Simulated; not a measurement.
# I(V) of Cu(111) / 4.5 Å / 5 layers Ni(111) / 4.5 Å / Cu(111), part 2 of 2

Wanted: I(V), the biased transmission and the potential profile of Cu(111) / 4.5 Å / 5 layers Ni(111) / 4.5 Å / Cu(111).

unnamed code; plane-wave DFT, PBE, PAW files, collinear spin; density and current solved under bias between two reservoirs (Landauer), atoms on ideal sites; PAW set soft_1.

So far: The starting structure; With a voltage probe of 50 meV.

### 2. With a voltage probe of 50 meV (continued)

The open channels of the leads at 0 V, zone mean by energy, zero at the Fermi level:

```csv
energy (eV),channels left up,channels_left down,channels right up,channels_right down
-0.288,0.809,0.809,0.809,0.809
-0.252,0.809,0.809,0.809,0.809
-0.216,0.809,0.809,0.809,0.809
-0.180,0.809,0.809,0.809,0.809
-0.144,0.809,0.809,0.809,0.809
-0.108,0.809,0.809,0.809,0.809
-0.072,0.809,0.809,0.809,0.809
-0.036,0.809,0.809,0.809,0.809
0.000,0.809,0.809,0.809,0.809
0.036,0.809,0.809,0.809,0.809
0.072,0.809,0.809,0.809,0.809
0.108,0.809,0.809,0.809,0.809
0.144,0.809,0.809,0.809,0.809
0.180,0.809,0.809,0.809,0.809
0.216,0.809,0.809,0.809,0.809
0.252,0.809,0.809,0.809,0.809
0.288,0.809,0.809,0.809,0.809
```

The Hartree potential energy less that at 0 V, planar mean, 0.5 V by z:

```csv
z (Å),"Hartree potential energy less that at 0 V, planar mean, 0.5 V (eV)"
0,-0.0015
2,0.0899
4,0.181
6,0.246
8,0.247
10,0.246
12,0.245
14,0.242
16,0.239
18,0.238
20,0.235
22,0.236
24,0.234
26,0.235
28,0.230
30,0.235
32,0.120
34,-0.00834
36,-0.00639
38,-0.00729
40,-0.00728
42,-0.00818
44,-0.0452
46,-0.206
48,-0.209
50,-0.219
52,-0.228
54,-0.231
56,-0.235
58,-0.237
60,-0.240
62,-0.244
64,-0.247
66,-0.248
68,-0.249
70,-0.249
72,-0.210
74,-0.122
76,-0.0310
```

The biased cycles converged, and the potential of a lead differs from one period to the next by at most 44 meV, within some hundredths of an eV as wanted.

By hand: at 0.5 V the transmission averages 0.0109 per spin between −V/2 and V/2, so I ≈ G0 T V = 7.748×10⁻⁵ S × 0.0109 × 0.5 V = 4.2e-7 A, against 1.5e-6 A from the program's sum. The listed transmission is the coherent part alone; the rest of the current passes by way of the voltage probe.

### 3. Coherent transport alone

The probe is taken away, which leaves coherent transport: elastic scattering and the film's resonances stay, the loss of phase and energy in the film goes, and states bound in the film are filled by rule, by the side they lie on.

input.yaml reads:

```yaml
crystal:
  lattice:
    - [2.5561627297, 0.0, 0.0]
    - [-1.2780813649, 2.2137018601, 0.0]
    - [0.0, 0.0, 76.6500858839]
  atoms:
    - { symbol: Cu, position: [0.0, 0.0, 0.0913240986] }
    - { symbol: Cu, position: [0.3333333333, 0.6666666667, 0.1185530065] }
    - { symbol: Cu, position: [0.6666666667, 0.3333333333, 0.1457819144] }
    - { symbol: Cu, position: [0.0, 0.0, 0.1730108223] }
    - { symbol: Cu, position: [0.3333333333, 0.6666666667, 0.2002397302] }
    - { symbol: Cu, position: [0.6666666667, 0.3333333333, 0.2274686381] }
    - { symbol: Cu, position: [0.0, 0.0, 0.254697546] }
    - { symbol: Cu, position: [0.3333333333, 0.6666666667, 0.2819264539] }
    - { symbol: Cu, position: [0.6666666667, 0.3333333333, 0.3091553618] }
    - { symbol: Cu, position: [0.0, 0.0, 0.3363842697] }
    - { symbol: Cu, position: [0.3333333333, 0.6666666667, 0.3636131776] }
    - { symbol: Cu, position: [0.6666666667, 0.3333333333, 0.3908420855] }
    - { symbol: Ni, position: [0.0, 0.0, 0.4495504346], spin: 1.0 }
    - { symbol: Ni, position: [0.3333333333, 0.6666666667, 0.4747752173], spin: 1.0 }
    - { symbol: Ni, position: [0.6666666667, 0.3333333333, 0.5], spin: 1.0 }
    - { symbol: Ni, position: [0.0, 0.0, 0.5252247827], spin: 1.0 }
    - { symbol: Ni, position: [0.3333333333, 0.6666666667, 0.5504495654], spin: 1.0 }
    - { symbol: Cu, position: [0.3333333333, 0.6666666667, 0.6091579145] }
    - { symbol: Cu, position: [0.6666666667, 0.3333333333, 0.6363868224] }
    - { symbol: Cu, position: [0.0, 0.0, 0.6636157303] }
    - { symbol: Cu, position: [0.3333333333, 0.6666666667, 0.6908446382] }
    - { symbol: Cu, position: [0.6666666667, 0.3333333333, 0.7180735461] }
    - { symbol: Cu, position: [0.0, 0.0, 0.745302454] }
    - { symbol: Cu, position: [0.3333333333, 0.6666666667, 0.7725313619] }
    - { symbol: Cu, position: [0.6666666667, 0.3333333333, 0.7997602698] }
    - { symbol: Cu, position: [0.0, 0.0, 0.8269891777] }
    - { symbol: Cu, position: [0.3333333333, 0.6666666667, 0.8542180856] }
    - { symbol: Cu, position: [0.6666666667, 0.3333333333, 0.8814469935] }
    - { symbol: Cu, position: [0.0, 0.0, 0.9086759014] }
magnetization:
  spin_polarized: true
kpoints:
  mp_grid: { grid: [9, 9, 1] }
hamiltonian:
  xc: pbe
  pseudopotentials: { kind: paw, paw: { folder: soft_1 } }
scf:
  occupations: { method: fermi_dirac, width: 0.1 }
  max_iter: 80
output:
  current_voltage:
    leads: [[5, 6], [22, 23]]
    bias: [0.5]
    kmesh: [16, 16]
    de: 0.036
    electrode_ends: [11, 17]
  write_potential: true
  write_density: true
  volumetric_format: npy
```

Started as:

```bash
> dft run input.yaml --threads 4 --pin off --max-ram 15360MiB --backend cpu --events-out ev --progress --plain --runs-dir out
```

Numbers of over 12 decimals in the logs are rounded to 6 here.

The log of the run:

```text
[...]
Crystal: 29 atoms, lattice volume = 433.731 Å³
Basis set: ecut = 420 eV, 8651 PW (Γ)
Bands: 331, of which v1, the nominal top of the filled ones, is band 273 counted from 1 (272 counted from 0)
Symmetry: 6 space group operations
[...]
k-points: 12 of 81 (time reversal used)
[...]
Starting moments: Σ|m| = 5 μB on 5 of 29 sites
[...]
SCF iter   1: F=—  HF=-188215.813007 eV  |F-HF|=—  |Δ(HF+E_count)|=         —  Δρ=1.50e-1 (↑1.32e-1 ↓1.50e-1)  dr2=3.01e3  dr2_m=8.22e0  M=0.465 μB ∫|m|=0.598 μB  β_m=0.30  ethr=3.10e-3  ⟨swp⟩=6.0  Hψ=29599  notcnv=0  defer=278
[...]
SCF iter  23: F=-188200.130312 eV  HF=-188200.130312 eV  |F-HF|=3.73e-8  |Δ(HF+E_count)|=   1.14e-9  Δρ=6.35e-7 (↑2.61e-7 ↓6.35e-7)  dr2=3.71e-8  dr2_m=2.39e-10  M=3.302 μB ∫|m|=3.757 μB  ethr=5.44e-12  ⟨swp⟩=10.7  Hψ=34485  notcnv=0
SCF 1 converged in 23 iterations: F = -188200.130312 eV  dr2 = 3.71e-8
[...]
bias +0 V, iteration  1: dr2 7.97e-2 eV, mean Fermi level 11.9511 eV
bias +0 V, iteration  2: dr2 4.05e-2 eV, mean Fermi level 11.9515 eV
bias +0 V, iteration  3: dr2 6.75e-3 eV, mean Fermi level 11.9529 eV
bias +0 V, iteration  4: dr2 3.98e-4 eV, mean Fermi level 11.9533 eV
bias +0 V, iteration  5: dr2 4.79e-5 eV, mean Fermi level 11.9537 eV
bias +0 V, iteration  6: dr2 1.66e-5 eV, mean Fermi level 11.9537 eV
bias +0 V, iteration  7: dr2 1.80e-5 eV, mean Fermi level 11.9540 eV
bias +0 V, iteration  8: dr2 2.37e-5 eV, mean Fermi level 11.9540 eV
bias +0 V, iteration  9: dr2 9.89e-6 eV, mean Fermi level 11.9540 eV
bias +0 V, iteration 10: dr2 3.86e-7 eV, mean Fermi level 11.9539 eV
bias +0 V, iteration 11: dr2 7.30e-8 eV, mean Fermi level 11.9539 eV
bias +0.5 V, iteration  1: dr2 9.09e1 eV, mean Fermi level 11.9493 eV
bias +0.5 V, iteration  2: dr2 1.72e1 eV, mean Fermi level 11.9447 eV
bias +0.5 V, iteration  3: dr2 2.50e-1 eV, mean Fermi level 11.9607 eV
bias +0.5 V, iteration  4: dr2 6.01e-2 eV, mean Fermi level 11.9488 eV
bias +0.5 V, iteration  5: dr2 1.09e-1 eV, mean Fermi level 11.9504 eV
bias +0.5 V, iteration  6: dr2 4.57e-2 eV, mean Fermi level 11.9501 eV
bias +0.5 V, iteration  7: dr2 8.33e-3 eV, mean Fermi level 11.9511 eV
bias +0.5 V, iteration  8: dr2 4.01e-3 eV, mean Fermi level 11.9535 eV
bias +0.5 V, iteration  9: dr2 2.20e-4 eV, mean Fermi level 11.9523 eV
bias +0.5 V, iteration 10: dr2 1.77e-4 eV, mean Fermi level 11.9527 eV
bias +0.5 V, iteration 11: dr2 7.47e-5 eV, mean Fermi level 11.9528 eV
bias +0.5 V, iteration 12: dr2 2.06e-5 eV, mean Fermi level 11.9528 eV
bias +0.5 V, iteration 13: dr2 7.31e-6 eV, mean Fermi level 11.9527 eV
bias +0.5 V, iteration 14: dr2 3.15e-6 eV, mean Fermi level 11.9528 eV
bias +0.5 V, iteration 15: dr2 2.62e-6 eV, mean Fermi level 11.9528 eV
bias +0.5 V, iteration 16: dr2 1.42e-6 eV, mean Fermi level 11.9528 eV
bias +0.5 V, iteration 17: dr2 3.92e-7 eV, mean Fermi level 11.9528 eV
bias +0.5 V, iteration 18: dr2 8.95e-8 eV, mean Fermi level 11.9528 eV
transmission: 282 of 2820 steps passed
transmission: 564 of 2820 steps passed
[...]
transmission: 2820 of 2820 steps passed
[...]
SCF converged after 23 iterations
Magnetization: 3.3022 μB (274.6511 up, 271.3489 down)
Absolute magnetization: 3.7618 μB (∫|ρ↑−ρ↓|, with the PAW one-centre terms)
[...]
Per-site moments (μB) at R_I (Å): [(-6.935772881517548e-5, 1.054417), (-3.8116934924875404e-5, 1.054417), (-2.548954484040842e-5, 1.054417), (-9.190514617325108e-6, 1.054417), (-2.3156183428107457e-5, 1.054417), (-8.549296710819248e-5, 1.054417), (-0.000167881, 1.054417), (-0.000197822, 1.054417), (-0.000261171, 1.054417), (-0.000389226, 1.054417), (-0.0004442, 1.054417), (-0.000229389, 1.054417), (0.715112, 1.003346 [...]
Free energy (F): -188200.130312 eV
[...]
Internal energy: -188199.636280 eV  (E = F + TS)
E sigma→0 (E₀):  -188199.883296 eV
Entropy (-TS):   -0.494032 eV (-17.036 meV/atom)
Fermi energy:    11.950052 eV
[...]
--- Band table (eV; the first three rows and the last of 24) ---
  k-point 0 ↑: bands = [... 269 lower, 10.3500, 10.3500, 10.3500, 10.3590, 10.3590, 10.3590, 10.3590, 10.3807, ... 54 higher]
  k-point 1 ↑: bands = [... 269 lower, 10.3612, 10.3613, 10.4744, 10.4922, 10.5168, 10.5340, 10.6705, 10.7028, ... 54 higher]
  k-point 2 ↑: bands = [... 269 lower, 10.4632, 10.4935, 10.5873, 10.6648, 10.8059, 10.8363, 10.8472, 10.9878, ... 54 higher]
  k-point 11 ↓: bands = [... 269 lower, 15.2489, 15.2489, 15.2498, 15.2498, 15.3598, 15.3598, 15.3708, 15.3708, ... 54 higher]
--- Current–voltage curve ---
[...]
electrodes : end at 29.96 and 46.69 Å
  density    : 341 bands, filled at a thermal energy of 1.000e-1 eV; current at 300 K
[...]
At 0 V the conductance is 3.4750e-6 S, 6.1411e13 S/m².
  At 0.5 V, more electrons lie in bound states, which couple to no lead and are filled by their side, than have moved since 0 V: before a thin film that holds them the field can be low. See output.current_voltage.electrode_ends.
```

Wall time 14 min (4 threads of Intel Xeon Platinum 8488C (Sapphire Rapids), shared host); peak memory 5.2 GiB; 55 min of CPU time.

This step gave:

| Property | Result |
| --- | --- |
| conductance at 0 V | 6.14e13 S/m² |
| conductance at 0 V per cell | 0.04485 G₀ |
| current at 0.5 V | 1.45e-6 A |
| voltage drop at 0.5 V | 0.4706 V |
| I/V at the lowest positive bias, per cell | 0.03752 G₀ |

Cell area 5.659 Å². The current through one cell by bias:

```csv
bias (V),I (μA),current ampere up (μA),current_ampere down (μA)
0.000,0,0,0
0.500,1.45,0.609,0.844
```

Curves for up to five of the biases; the window between the two Fermi levels is ±V/2. Transmission per spin, zone mean, spin up against energy, zero at the mean Fermi level; read off at these points:

```csv
energy (eV),0 V,0.5 V
-0.540,-,0.0246
-0.504,-,0.0380
-0.468,-,0.0330
-0.432,-,0.0340
-0.396,-,0.0834
-0.360,-,0.0478
-0.324,-,0.0134
-0.288,0.00854,0.00943
-0.252,0.00975,0.00929
-0.216,0.0136,0.0112
-0.180,0.0253,0.0176
-0.144,0.0494,0.0353
-0.108,0.0419,0.0513
-0.072,0.0263,0.0404
-0.036,0.0245,0.0231
0.000,0.0371,0.0273
0.036,0.0663,0.0600
0.072,0.0600,0.0552
0.108,0.0235,0.0426
0.144,0.0202,0.0306
0.180,0.0262,0.0348
0.216,0.0149,0.0117
0.252,0.0197,0.0137
0.288,0.0340,0.0215
0.324,-,0.0400
0.360,-,0.0540
0.396,-,0.0582
0.432,-,0.0339
0.468,-,0.0211
0.504,-,0.0173
0.540,-,0.0201
```

Curves for up to five of the biases; the window between the two Fermi levels is ±V/2. Table of transmission per spin, zone mean, spin down by energy, zero at the mean Fermi level; read off at these points:

```csv
energy (eV),0 V,0.5 V
-0.540,-,0.0487
-0.504,-,0.0335
-0.468,-,0.0393
-0.432,-,0.110
-0.396,-,0.0471
-0.360,-,0.0577
-0.324,-,0.0225
-0.288,0.0974,0.117
-0.252,0.0429,0.0512
-0.216,0.0761,0.111
-0.180,0.0449,0.0466
-0.144,0.0549,0.0599
-0.108,0.0366,0.0132
-0.072,0.0174,0.0521
-0.036,0.0765,0.0299
0.000,0.0369,0.0297
0.036,0.0390,0.0446
0.072,0.0527,0.0439
0.108,0.0464,0.0267
0.144,0.0634,0.0621
0.180,0.0182,0.0163
0.216,0.0512,0.0437
0.252,0.0335,0.0635
0.288,0.0653,0.0436
0.324,-,0.0138
0.360,-,0.0158
0.396,-,0.0293
0.432,-,0.0484
0.468,-,0.0499
0.504,-,0.0393
0.540,-,0.0441
```

Table of open channels of the leads at 0 V, zone mean by energy, zero at the Fermi level:

(Unchanged from step 2.)

Table of Hartree potential energy less that at 0 V, planar mean, 0.5 V by z:

```csv
z (Å),"Hartree potential energy less that at 0 V, planar mean, 0.5 V (eV)"
0,-0.0011
2,0.0903
4,0.181
6,0.246
8,0.247
10,0.246
12,0.245
14,0.242
16,0.239
18,0.238
20,0.235
22,0.236
24,0.234
26,0.235
28,0.231
30,0.236
32,0.119
34,-0.0239
36,-0.00267
38,0.00496
40,-0.00642
42,-0.0190
44,-0.0510
46,-0.203
48,-0.207
50,-0.218
52,-0.227
54,-0.231
56,-0.235
58,-0.237
60,-0.240
62,-0.244
64,-0.247
66,-0.247
68,-0.248
70,-0.249
72,-0.209
74,-0.122
76,-0.0306
```

The conductance at 0 V is 6.1e13 S/m², 3.1 % over the 6.0e13 S/m² of the last finished run.

### 4. Outcome

```yaml
conductance_at_0_v_with_the_probe: 6.0e13 S/m²
current_density_at_0p5_v_with_the_probe: 2.72e13 A/m²
voltage_drop_at_0p5_v_with_the_probe: 0.470 V
```

What this shows: With the voltage probe the junction passes 2.7e13 A/m² at 0.5 V and has a conductance of 6.0e13 S/m² at 0 V. With 0.043 G0 per surface cell the junction is in the tunnelling regime. 94.1 % of the bias falls between the cuts in the two leads at 0.5 V, the rest at the reservoirs. On every other k-point the current with the probe differs by up to 6.0 % (at 0.5 V), a sign, though no proof, that the mesh serves. On every other k-point the current without the probe differs by up to 7.8 % (at 0.5 V), a sign, though no proof, that the mesh serves. With the voltage probe the current at 0.5 V is 1.06 times that of coherent transport alone, a difference no larger than the currents' own change on the half mesh. One magnetic start was tried, and the two spins conduct in parallel without mixing. Ni(111) is stretched by 2.6 % in plane to fit Cu(111), at its own atomic volume.

[Logs are printed without paths, hosts, clocks, repeated set-up lines and the standing remarks that a program may print on its own settings, such as how far it seeks lower states.]

[Hosts, paths, dates, database ids (printed as entryN), source tags and the programs' standing remarks are cut or masked in the printed files.]
